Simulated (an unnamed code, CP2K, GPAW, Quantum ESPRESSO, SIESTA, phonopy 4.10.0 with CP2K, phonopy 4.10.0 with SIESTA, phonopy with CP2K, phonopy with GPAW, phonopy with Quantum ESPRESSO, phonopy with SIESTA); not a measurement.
# ZnGeS3 (Pm-3m): zone-centre modes from displaced atoms, part 2 of 2

Is this structure of ZnGeS3 (Pm-3m) stable at the zone centre, and do the programs agree?

Quantum ESPRESSO 7.5; DFT LDA, scalar-relativistic, plane waves, JTH PAW pseudopotentials (first level; the others are named where they enter).

So far, highest optical zone-centre mode (no LO-TO term) (cm⁻¹): step 5 (from forces to phonons, Quantum ESPRESSO LDA (own cell)) 364; step 8 (force constants by phonopy, GPAW LDA (own cell)) 371.

The structure was built from a prototype and need not be the compound's stable phase.

### Step 11. Forces on displaced atoms, SIESTA LDA TZP (own cell)

Contents of forces.py:

```python
import os
import numpy as np
from ase.io import read, write
from ase.units import Rydberg
from ase.calculators.siesta import Siesta
from ase.calculators.siesta.parameters import Species
from glob import glob

def calculator(label):
    return Siesta(label='siesta', directory=label, command='mpirun -n 4 siesta < PREFIX.fdf > PREFIX.out', xc='PW92', basis_set='TZP',
                  energy_shift=0.005 * Rydberg, mesh_cutoff=800 * Rydberg, spin='non-polarized', pseudo_path=os.path.abspath('pseudo'), symlink_pseudos=True,
                  species=[Species(symbol=e, basis_set='TZP', pseudopotential=e + '.psml') for e in ['Zn', 'Ge', 'S']],
                  fdf_arguments={'kgrid.MonkhorstPack': ['8 0 0 0.0', '0 8 0 0.0', '0 0 8 0.0'], 'SCF.DM.Tolerance': 1e-6, 'MaxSCFIterations': 200, 'SCF.MustConverge': True,
                                 'ElectronicTemperature': '0.1 eV', 'SCF.Mixer.Weight': 0.2, 'SCF.Mixer.History': 8, 'Diag.ParallelOverK': True,
                                 'Grid.CellSampling': ['0.5 0.5 0.0', '0.5 0.0 0.5', '0.0 0.5 0.5']})

forces = []
for name in sorted(glob('POSCAR-*')):
    atoms = read(name, format='vasp')
    atoms.calc = calculator(name.replace('POSCAR', 'disp'))
    forces.append(atoms.get_forces())
    print(name, 'energy', round(atoms.get_potential_energy(), 6), 'eV  largest force', round(float(abs(forces[-1]).max()), 5), 'eV/A', flush=True)
np.save('forces.npy', np.array(forces))
```

Contents of POSCAR:

```
Zn Ge S 
 1.0000000000000000
     4.6203811000000021    0.0000000000000000    0.0000000000000000
     0.0000000000000000    4.6203811000000021    0.0000000000000000
     0.0000000000000000    0.0000000000000000    4.6203811000000021
 Zn  Ge  S  
   1   1   3
Direct
  0.0000000000000000  0.0000000000000000  0.0000000000000000
  0.5000000000000000  0.5000000000000000  0.5000000000000000
  0.5000000000000000  0.5000000000000000  0.0000000000000000
  0.5000000000000000  0.0000000000000000  0.5000000000000000
  0.0000000000000000  0.5000000000000000  0.5000000000000000
```

Contents of displace.py:

```python
import phonopy
from phonopy.interface.calculator import read_crystal_structure, write_supercells_with_displacements

cell, info = read_crystal_structure('POSCAR', interface_mode='vasp')
ph = phonopy.Phonopy(cell, supercell_matrix=[1, 1, 1], primitive_matrix='P')
ph.generate_displacements(distance=0.02)
write_supercells_with_displacements('vasp', ph.supercell, ph.supercells_with_displacements)
ph.save('phonopy_disp.yaml')
print(len(ph.supercells_with_displacements), 'displaced supercells of', len(ph.supercell), 'atoms')
```

Command:

```sh
$ python displace.py
$ python forces.py
```

Worked out from the results:

```yaml
net_force_left_over_by_displaced_cell: 4.70e-4, 0.0019, 2.00e-5 eV/Å
```

The largest force components lie between 0.040 and 0.19 eV/Å.

### Step 12. From forces to phonons, SIESTA LDA TZP (own cell)

Contents of phonons.py:

```python
import numpy as np
import phonopy

ph = phonopy.load('phonopy_disp.yaml', produce_fc=False, is_nac=False)
f = np.load('forces.npy')
ph.forces = f - f.mean(axis=1, keepdims=True)
ph.produce_force_constants()
ph.symmetrize_force_constants()
ph.run_qpoints([[0, 0, 0]])
print('THz', np.round(ph.qpoints.frequencies[0], 3))
ph.set_irreps([0, 0, 0], degeneracy_tolerance=0.05)
ph.show_irreps()
```

Command:

```sh
$ python phonons.py
```

Worked out from the results:

| Item | Value |
| --- | --- |
| highest optical zone-centre mode (no LO-TO term) | 381.1 cm⁻¹ |
| lowest optical zone-centre mode | -190.8 cm⁻¹ |

No LO-TO term; unit eigenvectors of the mass-weighted matrix. The modes at Γ (shares of kinetic energy by element, %) (negative means imaginary):

```
mode  frequency (cm⁻¹)  symmetry  Zn %  Ge %  S %
   1            -190.8       T2u     0     0  100
   2            -190.8       T2u     0     0  100
   3            -190.8       T2u     0     0  100
   4            -148.4       T1u    25    10   66
   5            -148.4       T1u    25    10   66
   6            -148.4       T1u    25    10   66
   7             -77.8       T1u    47    43   10
   8             -77.8       T1u    47    43   10
   9             -77.8       T1u    47    43   10
  10               0.0       T1u    28    31   41
  11               0.0       T1u    28    31   41
  12               0.0       T1u    28    31   41
  13             381.1       T1u     0    17   83
  14             381.1       T1u     0    17   83
  15             381.1       T1u     0    17   83
```

The highest optical mode goes from 364 cm⁻¹ in the first level to 381 cm⁻¹, in a cell 1.4 % larger.

### Step 13. Side by side: Quantum ESPRESSO LDA JTH PAW 50 (own cell) and SIESTA LDA TZP (own cell)

Worked out from the results:

```
root-mean-square difference : 13.53 cm⁻¹
largest difference          : 17.49 cm⁻¹
```

Optical modes, paired by symmetry label. Frequencies side by side, by row:

```
q (reciprocal lattice)  mode  Quantum ESPRESSO LDA JTH PAW 50 (own cell) (cm⁻¹)  SIESTA LDA TZP (own cell) (cm⁻¹)
                 0 0 0     1                                             -177.4                            -190.8
                 0 0 0     2                                             -177.4                            -190.8
                 0 0 0     3                                             -177.4                            -190.8
                 0 0 0     4                                             -145.2                            -148.4
                 0 0 0     5                                             -145.2                            -148.4
                 0 0 0     6                                             -145.2                            -148.4
                 0 0 0     7                                             -62.38                            -77.75
                 0 0 0     8                                             -62.38                            -77.75
                 0 0 0     9                                             -62.38                            -77.75
                 0 0 0    13                                              363.7                             381.1
                 0 0 0    14                                              363.7                             381.1
                 0 0 0    15                                              363.7                             381.1
```

The largest difference on the solved modes is 17.5 cm⁻¹, 4.8 % of the first level's highest frequency, on a mode that goes from 364 to 381 cm⁻¹.

### Step 14. Displaced cells, CP2K LDA DZVP-MOLOPT-SR-GTH

Gaussian orbitals (DZVP-MOLOPT-SR-GTH) carry the states and a plane-wave grid the density; both limit the forces.

This step: DFT LDA, Gaussian and plane waves, DZVP-MOLOPT-SR-GTH basis, GTH pseudopotentials (CP2K 2026.2).

Contents of forces.py:

```python
import os
import numpy as np
from ase.io import read, write
from ase.units import Rydberg
from ase.calculators.cp2k import CP2K
from glob import glob

INP = '''&FORCE_EVAL
 &DFT
  &XC
   &XC_FUNCTIONAL PADE
   &END
  &END
  &MGRID
   REL_CUTOFF 60
  &END
  &QS
   EPS_DEFAULT 1E-12
  &END
  &KPOINTS
   SCHEME MONKHORST-PACK 8 8 8
   GAMMA_CENTERED T
  &END
  &SCF
   EPS_SCF 2E-8
   SCF_GUESS ATOMIC
   ADDED_MOS 10
   &DIAGONALIZATION
   &END
   &MIXING
    METHOD BROYDEN_MIXING
    ALPHA 0.2
    NBUFFER 10
   &END
   &SMEAR
    METHOD FERMI_DIRAC
    ELECTRONIC_TEMPERATURE 1160
   &END
  &END
 &END
&END'''

def calculator(label):
    return CP2K(command='mpirun -n 4 cp2k.psmp -s', label=label, xc=None, basis_set='DZVP-MOLOPT-SR-GTH', basis_set_file='BASIS_MOLOPT',
                potential_file='GTH_POTENTIALS', pseudo_potential='GTH-PADE', cutoff=1200 * Rydberg, max_scf=200,
                stress_tensor=False, print_level='MEDIUM', inp=INP)

forces = []
for name in sorted(glob('POSCAR-*')):
    atoms = read(name, format='vasp')
    atoms.calc = calculator(name.replace('POSCAR', 'disp'))
    forces.append(atoms.get_forces())
    print(name, 'energy', round(atoms.get_potential_energy(), 6), 'eV  largest force', round(float(abs(forces[-1]).max()), 5), 'eV/A', flush=True)
    atoms.calc.close()
np.save('forces.npy', np.array(forces))
```

Contents of POSCAR:

```
Zn Ge S 
 1.0000000000000000
     4.5987326999999976    0.0000000000000000    0.0000000000000000
     0.0000000000000000    4.5987326999999976    0.0000000000000000
     0.0000000000000000    0.0000000000000000    4.5987326999999976
 Zn  Ge  S  
   1   1   3
Direct
  0.0000000000000000  0.0000000000000000  0.0000000000000000
  0.5000000000000000  0.5000000000000000  0.5000000000000000
  0.5000000000000000  0.5000000000000000  0.0000000000000000
  0.5000000000000000  0.0000000000000000  0.5000000000000000
  0.0000000000000000  0.5000000000000000  0.5000000000000000
```

displace.py is that of step 11.

Command:

```sh
$ python displace.py
$ python forces.py
```

Worked out from the results:

```
net force left over, by displaced cell : 1.60e-4, 0, 0 eV/Å
```

The largest force components lie between 0.037 and 0.16 eV/Å.

### Step 15. From forces to phonons, CP2K LDA DZVP-MOLOPT-SR-GTH

phonons.py is that of step 12.

Command:

```sh
$ python phonons.py
```

Worked out from the results:

```
highest optical zone-centre mode (no LO-TO term) : 343.5 cm⁻¹
lowest optical zone-centre mode                  : -177.2 cm⁻¹
```

No LO-TO term; unit eigenvectors of the mass-weighted matrix. Modes at Γ, with each element's share of the kinetic energy (negative means imaginary):

```
mode  frequency (cm⁻¹)  symmetry  Zn %  Ge %  S %
   1            -177.2       T2u     0     0  100
   2            -177.2       T2u     0     0  100
   3            -177.2       T2u     0     0  100
   4            -148.2       T1u    26    10   64
   5            -148.2       T1u    26    10   64
   6            -148.2       T1u    26    10   64
   7             -64.1       T1u    46    45    9
   8             -64.1       T1u    46    45    9
   9             -64.1       T1u    46    45    9
  10               0.0       T1u    28    31   41
  11               0.0       T1u    28    31   41
  12               0.0       T1u    28    31   41
  13             343.5       T1u     0    14   86
  14             343.5       T1u     0    14   86
  15             343.5       T1u     0    14   86
```

The highest optical mode goes from 364 cm⁻¹ in the first level to 343 cm⁻¹ in the same cell.

### Step 16. Side by side: Quantum ESPRESSO LDA JTH PAW 50 (own cell) and CP2K LDA DZVP-MOLOPT-SR-GTH 1200

Worked out from the results:

| Item | Value |
| --- | --- |
| root-mean-square difference | 10.23 cm⁻¹ |
| largest difference | 20.17 cm⁻¹ |

Optical modes, paired by symmetry label. Frequencies side by side, by row:

```
q (reciprocal lattice)  mode  Quantum ESPRESSO LDA JTH PAW 50 (own cell) (cm⁻¹)  CP2K LDA DZVP-MOLOPT-SR-GTH 1200 (cm⁻¹)
                 0 0 0     1                                             -177.4                                   -177.2
                 0 0 0     2                                             -177.4                                   -177.2
                 0 0 0     3                                             -177.4                                   -177.2
                 0 0 0     4                                             -145.2                                   -148.2
                 0 0 0     5                                             -145.2                                   -148.2
                 0 0 0     6                                             -145.2                                   -148.2
                 0 0 0     7                                             -62.38                                   -64.13
                 0 0 0     8                                             -62.38                                   -64.13
                 0 0 0     9                                             -62.38                                   -64.13
                 0 0 0    13                                              363.7                                    343.5
                 0 0 0    14                                              363.7                                    343.5
                 0 0 0    15                                              363.7                                    343.5
```

The largest difference on the solved modes is 20.2 cm⁻¹, 5.5 % of the first level's highest frequency, on a mode that goes from 364 to 343 cm⁻¹.

### Step 17. All levels side by side

Results are set side by side.

Optical modes at the zone centre, no LO-TO term. Levels:

```
                                     level  volume (Å³/atom)  highest (cm⁻¹)  median (cm⁻¹)  lowest optical (cm⁻¹)  imaginary modes
Quantum ESPRESSO LDA JTH PAW 50 (own cell)             19.45           363.7         -103.8                 -177.4                9
                   GPAW LDA 500 (own cell)             19.47           370.6         -103.9                   -178                9
                 SIESTA LDA TZP (own cell)             19.73           381.1         -113.1                 -190.8                9
          CP2K LDA DZVP-MOLOPT-SR-GTH 1200             19.45           343.5         -106.1                 -177.2                9
```

The highest mode spans 343.5 to 381.1 cm⁻¹ over the rows.

### Step 18. Results

| Quantity | Value |
| --- | --- |
| space group after relaxation | Pm-3m |
| highest and lowest optical mode, Quantum ESPRESSO LDA JTH PAW 50 (own cell) | 364 and -177 cm⁻¹ |
| highest and lowest optical mode, GPAW LDA 500 (own cell) | 371 and -178 cm⁻¹ |
| highest and lowest optical mode, SIESTA LDA TZP (own cell) | 381 and -191 cm⁻¹ |
| highest and lowest optical mode, CP2K LDA DZVP-MOLOPT-SR-GTH 1200 | 344 and -177 cm⁻¹ |
| highest optical zone-centre mode (no LO-TO term) (first level) | 363.7 cm⁻¹ |

With Quantum ESPRESSO LDA the optical modes of ZnGeS3 at the zone centre run from 177i to 364 cm⁻¹, so the structure is a saddle point at this level. In the first level's cell, CP2K LDA DZVP-MOLOPT-SR-GTH 1200 misses Quantum ESPRESSO LDA JTH PAW 50 by 2.8 % of its highest frequency (root mean square). Each in its own relaxed cell, GPAW LDA 500 misses Quantum ESPRESSO LDA JTH PAW 50 by 0.97 %, and SIESTA LDA TZP, the farthest, misses it by 3.7 % of its highest frequency (root mean square). Of the further levels GPAW LDA 500 (own cell) and SIESTA LDA TZP (own cell) stand closest, 3.1 % apart by the same measure. Imaginary modes count as negative numbers here; near zero a small change of the force constants moves a frequency far, so these shares overstate differences in soft modes and another measure could rank the levels otherwise. Every level has imaginary modes at the zone centre, so this structure is a saddle point. These are harmonic frequencies at zero temperature: anharmonic shifts and linewidths and thermal expansion are left out. The functional closes or nearly closes the gap here, so the crystal was run with smearing as for a metal, whatever it is in nature. The unnamed code's run uses PAW files made for PBE under another functional. The structure is a hypothetical one, built on a prototype. The electrons are smeared by 0.0999611 and 0.1 eV in the forces, which acts like an electron temperature; in a metal or semimetal, modes can move by several per cent with it and with the k mesh.

[Host names and launcher messages were left out of these logs when they were recorded.]

[Logs are printed without paths, hosts, clocks, repeated set-up lines and the standing remarks that a program may print on its own settings, such as how far it seeks lower states.]

[Hosts, paths, dates, database ids (printed as entryN), source tags and the programs' standing remarks are cut or masked in the printed files.]
